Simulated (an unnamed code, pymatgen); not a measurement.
## An unknown phase: cell and symmetry from its lines

A single-phase powder gives the lines below with Cu Kα1 X-rays, λ = 1.54056 Å. Its formula is Zn2CdBi2. Its calculated density is 8.43 g/cm³.

Calculated pattern (pymatgen): kinematic powder X-ray diffraction, neutral independent atoms without anomalous dispersion, Lorentz-polarisation factor of an unpolarised beam without monochromator, isotropic B of 0.39 Å² (Bi), 0.45 Å² (Cd) and 0.43 Å² (Zn). In this Laue class inequivalent planes fall at the same angle; a line is named by one strong member, which may differ between radiations. Listed are lines of intensity 2 or more between 5° and 60°.

2θ in degrees (relative intensity): 23.031 (13), 23.243 (16), 25.985 (100), 32.951 (61), 40.842 (64), 42.311 (61), 47.064 (4.9), 47.405 (12), 47.519 (2.5), 49.048 (18), 53.441 (15), 59.877 (2.5)

Find the lattice, the cell and the symmetry.

A cell with hexagonal axes accounts for every line: 1/d² = 4(h² + hk + k²)/(3a²) + l²/c². Least squares over the listed lines gives 4/(3a²) = 0.068395 and 1/c² = 0.016792 Å⁻².

```
2θ (°)  1/d² obs  hkl  1/d² calc
23.031   0.06717  002    0.06717
23.243   0.06839  100    0.06840
25.985   0.08519  011    0.08519
32.951   0.13556  012    0.13556
40.842   0.20518  110    0.20519
42.311   0.21952  103    0.21952
47.064   0.26867  004    0.26867
47.405   0.27235  112    0.27235
47.519   0.27359  200    0.27358
49.048   0.29037  201    0.29037
53.441   0.34075  202    0.34075
59.877   0.41978  005    0.41979
```

Cell: a = 4.4153 Å, c = 7.7171 Å; volume 130.3 Å³.

In the true structure no condition holds for general hkl: the lattice is primitive. The space group sets no further condition on zones or rows. Absences alone leave P3, P-3, P312, P321, P3m1, P31m, P-31m, P-3m1, P6, P-6, P6/m, P622, P6mm, P-6m2, P-62m and P6/mmm; intensities must choose among them.

Z = ρV/(1.6605 M) = 8.43 × 130.3/(1.6605 × 661.19) = 1.00, so Z = 1.

The structure behind the pattern is Zn2CdBi2 in P-3m1 (no. 164):

```csv
site,atom,x,y,z
2d,Bi,2/3,1/3,0.7626
1a,Cd,0,0,0
2d,Zn,2/3,1/3,0.4005
```

The structure is made up (other elements in a known structure type) and was relaxed with DFT (r2SCAN) in that symmetry; it need not be stable.

What the underlying runs cost (Zn2CdBi2), all on 4 threads of Arm Neoverse V2, shared host:

| program | run | level | atoms | k-mesh | cutoff | wall time |
| --- | --- | --- | --- | --- | --- | --- |
| pymatgen | X-ray powder pattern | – | – | – | – | 1 s |
| unnamed code | cell relaxation | r2SCAN | 5 | 7×7×4 | 500 eV | 39 s |

[Logs are printed without paths, hosts, clocks, repeated set-up lines and the standing remarks that a program may print on its own settings, such as how far it seeks lower states.]

[A formula made up here can match a known compound.]
